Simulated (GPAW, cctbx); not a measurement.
# How far are the atoms of TaO2 from free atoms?

Question: by how much does bonding change the X-ray structure factors of TaO2, and what does a routine refinement make of it?

The structure was built from the rutile structure type, with a starting volume within about 10 % of a database entry's, and then relaxed; it need not be the stable form. All numbers below are calculated.

**1. Find the equilibrium geometry**

The density hangs on the geometry, so cell and atoms are relaxed first, with the symmetry held. The cutoff is set higher than for the density because stress converges slowly with plane waves.

Settings: GPAW 26.7.0, PBE, 900 eV, 5×3×3 k-points (along the axes of the calculation cell), Fermi–Dirac width 0.05 eV, BFGS to 0.03 eV/Å.

```text
cell
1.0
     0.000000000    0.000000000    3.123704847
     4.732886132    0.000000000    0.000000000
     0.000000000    4.732886132    0.000000000
Ta O
2 4
Direct
0.000000000 0.000000000 0.000000000
0.500000000 0.500000000 0.500000000
0.000000000 0.304000000 0.304000000
0.000000000 0.696000000 0.696000000
0.500000000 0.196000000 0.804000000
0.500000000 0.804000000 0.196000000
```

```console
$ OMP_NUM_THREADS=1 mpirun -n 4 gpaw python run.py > gpaw.log
```

```text
BFGS:    0      -55.493161        0.935398
BFGS:    1      -55.548162        0.857269
BFGS:    2      -55.647781        0.631763
BFGS:    3      -55.673356        0.784140
...
BFGS:    9      -55.874569        0.298885
BFGS:   10      -55.882687        0.096346
BFGS:   11      -55.883580        0.020025
cell  2.9418 4.9562 4.9562  90.00 90.00 90.00
volume 72.262 A^3, largest force 0.008 eV/A, largest stress 0.27 GPa
```

After 11 steps the volume has changed by +3.3 % and the energy by -0.390 eV; the largest stress left is 0.27 GPa. It took 97 s on 4 cores of Arm Neoverse V2 (shared host), peak memory 1.1 GiB.

Relaxed structure: P4_2/mnm (no. 136), a = 4.9562 Å, b = 4.9562 Å, c = 2.9418 Å, α = 90.00°, β = 90.00°, γ = 90.00°.

```csv
atom,mult.,x,y,z
Ta1,2,0,0,0
O1,4,0.2915,0.2915,0
```

**2. The all-electron density**

X-rays see the whole electron density, so the PAW density is rebuilt with its core regions. Subtracting spherical free atoms from the same code cancels the cores and leaves the deformation density Δρ, the part due to bonding.

Settings: PBE, 550 eV, 6×4×4 k-points (along the axes of the calculation cell), Fermi–Dirac width 0.05 eV; primitive cell of 6 atoms.

```console
$ OMP_NUM_THREADS=1 mpirun -n 4 gpaw python run.py > gpaw.log
```

```text
|iter:   1|       0s |  -61.579476 | +0.08 |       |
|iter:   2|       1s |  -59.636613 | -1.54 | -0.85 |
|iter:   3|       2s |  -55.115589 | -0.13 | -0.91 |
...
|iter:   9|       6s |  -55.094546c| -5.94 | -3.69 |
|iter:  10|       7s |  -55.094548c| -7.02 | -3.96 |
|iter:  11|       7s |  -55.094548c| -8.03c| -4.62c|
```

```text
grid (32, 54, 54)  electrons 178.000  moved by bonding 1.828 e
deformation density beyond 0.5 A of the nuclei: max 0.287, min -0.138 e/A^3
atom        x       y       z   Voronoi charge  moment
Ta1    0.0000  0.0000  0.0000      0.477       0.00
Ta2    0.5000  0.5000  0.5000      0.477       0.00
O 3    0.0000  0.2915  0.2915     -0.238       0.00
O 4    0.0000  0.7085  0.7085     -0.238       0.00
O 5    0.5000  0.2085  0.7915     -0.239       0.00
O 6    0.5000  0.7915  0.2085     -0.239       0.00
mean inner potential of superposed free atoms 22.220 V
total magnetic moment 0.000 muB
```

Deformation density in a plane through the shortest contact of the Ta atom at the origin, in 0.01 e/Å³ (clipped at ±99); x from -1.6 to 3.6 Å, y from 2.4 down to -2.4 Å:

```text
 -2  -1   3   9   .   .  11   3  -1  -2  -2  -2   2   9  16   .
 -2  -1   3   9   .   .   9   4  -1  -2  -2  -2   0   9  22  24
 -3  -2   2  10  19  19  12   3  -2  -3  -3  -3  -4  -1   4   5
 -2  -3  -3   2  10  10   4  -3  -3  -2  -1  -2  -4  -8 -10 -10
  4  -1  -8 -12  -9  -9 -12  -9  -2   3   5   8   5  -4  -8  -8
 17  10  -7 -11   .   . -10  -9   8  17   .   .  15   6   0  -1
 24  18  -2  -3   .   .  -1  -4  15  27   .   .  16   9   2   2
 17  10  -7 -11   .   . -10  -9   8  17   .   .  15   6   0  -1
  4  -1  -8 -12  -9  -9 -12  -9  -2   3   5   8   5  -4  -8  -8
 -2  -3  -3   2  10  10   4  -3  -3  -2  -1  -2  -4  -8 -10 -10
 -3  -2   2  10  19  19  12   3  -2  -3  -3  -3  -4  -1   4   5
 -2  -1   3   9   .   .   9   4  -1  -2  -2  -2   0   9  22  24
 -2  -1   3   9   .   .  11   3  -1  -2  -2  -2   2   9  16   .
```

Atoms in or within 0.15 Å of the plane: Ta (0.0, 0.0), O (2.0, 0.0), O (0.0, 2.1), O (0.0, -2.1) Å. Dots mark points within about 0.45 Å of a nucleus; large values next to them are atomic features.

O gains most (-0.24 e) and Ta loses most (+0.48 e), as electronegativity suggests. Such charges fall far short of formal ones, since overlapping free atoms already put density on their neighbours. Along the shortest contact from the Ta atom at the map's origin, Ta–O at 2.04 Å, Δρ is +0.04 e/Å³ at the midpoint and highest, +0.28, 1.46 Å from Ta (points within 0.5 Å of a nucleus left out): little sits at the middle, as in a polar contact, whose build-up shifts to the more electronegative atom. At the midpoints of other shortest contacts it is -0.04 (O–O, 2.91 Å) and +0.02 (Ta–Ta, 2.94 Å) e/Å³. Point values carry grid noise of about 0.01 e/Å³. The run needed 11 iterations, 13 s.

**3. From the density to structure factors**

The Fourier components of Δρ, added to those of the free atoms, give the static X-ray structure factors; the Mott–Bethe relation turns them into the Fourier components V of the potential that fast electrons feel.

```text
static structure factors of the conventional cell: F in electrons, V (Mott-Bethe) in volts
   h  k  l      d  |F| table  |F| free   |F| DFT   change   |V| free  |V| DFT  change %
   1  1  0  3.5046   133.223   133.173   133.114   -0.059    11.652   11.698      0.4
   1  0  1  2.5297   117.787   117.700   117.203   -0.497     8.136    8.338      2.5
   2  0  0  2.4781   103.663   103.655   102.623   -1.031     5.689    6.091      7.1
   1  1  1  2.2532    19.628    19.506    20.454    0.948     3.338    3.032     -9.1
   2  1  0  2.2165    10.012     9.950    10.562    0.612     1.702    1.511    -11.2
   2  1  1  1.7703   115.900   115.634   115.700    0.066     7.459    7.445     -0.2
   2  2  0  1.7523   124.527   124.230   124.870    0.640     8.923    8.799     -1.4
   3  1  0  1.5673   104.351   104.136   104.127   -0.009     5.616    5.617      0.0
   2  2  1  1.5055     3.668     3.664     3.753    0.090     0.617    0.604     -2.1
   0  0  2  1.4709   118.822   118.622   118.910    0.288     8.149    8.109     -0.5
   3  0  1  1.4405   113.427   113.246   113.256    0.010     7.281    7.280     -0.0
   3  1  1  1.3832     9.227     9.233     9.338    0.105     1.539    1.527     -0.8
   3  2  0  1.3746     4.728     4.732     4.529   -0.203     0.788    0.813      3.1
   1  1  2  1.3563   101.643   101.497   101.621    0.124     5.441    5.427     -0.3
```

The largest X-ray change is -1.03 e on 200, 1.0 % of |F|. For electrons V goes as (Z − F)/g², so a change of F counts against Z − F, which is small at low angle and wherever the atoms' terms cancel: |V| of 210 moves by -11.2 % (1.70 to 1.51 V) against +6.2 % in |F|. The tabulated Hartree–Fock atoms differ from the free DFT atoms by up to 0.30 e, so the choice of reference atom matters too.

**4. What a spherical-atom refinement makes of it**

Routine crystallography fits spherical atoms. To see the bias, intensities are simulated from tabulated atoms plus the DFT change ΔF, so that bonding alone can misfit (4462 reflections of the full sphere, merged to the counts below, to 0.4 Å, 1.5 % proportional noise plus counting noise, assumed isotropic U as listed, Δρ smeared by the mean U) and refined with cctbx over different ranges.

| range | data | R1 | GooF | U Ta1 (true 0.004) | U O1 (true 0.0083) | largest shift (Å) | Δρ max, min (e/Å³) |
| --- | --- | --- | --- | --- | --- | --- | --- |
| all data | 355 | 0.0039 | 1.18 | 0.0040 | 0.0083 | 0.0008 | 0.57, -0.55 |
| low resolution, d > 0.84 | 45 | 0.0042 | 2.04 | 0.0042 | 0.0081 | 0.0003 | 0.38, -0.27 |
| high order, d < 0.75 | 294 | 0.0039 | 1.00 | 0.0040 | 0.0083 | 0.0011 | 0.47, -0.37 |
| occupancies free, d > 0.7 | 73 | 0.0035 | 1.31 | 0.0040 | 0.0100 | 0.0003 | 0.37, -0.31 |

With all data GooF is 1.18, diluted by the many high-angle data; the misfit shows at low resolution; the top residual peak, near noise level, lies 0.50 Å from O and 1.59 Å from Ta. No U is off by more than 3 s.u. at low resolution. With Ta1 held at 1 and the scale free, the other occupancies refine to O1 1.048(0.007), on sites that are all full: they absorb part of the misfit, and only ratios to the fixed site mean anything.

**5. Answer**

Bonding moves 1.83 e in the primitive cell of TaO2 and changes the structure factors of the conventional cell in the table above by at most 1.03 e (200, 1.0 %), and among reflections above 2 % of the strongest by up to 6.2 % (210). The shortest bond, Ta–O, has Δρ = +0.04 e/Å³ at its midpoint, low for a shared bond; with the charge transfer this is a polar contact. With all data GooF is 1.18, diluted by the many high-angle data. Limits: static density, frozen cores, no spin–orbit coupling.

[Outputs are excerpts: Python notices, other lines and further rows are left out; steps that failed or that the build refused (PBEsol, TPSS) are not shown.]

[Logs are printed without paths, hosts, clocks, repeated set-up lines and the standing remarks that a program may print on its own settings, such as how far it seeks lower states.]
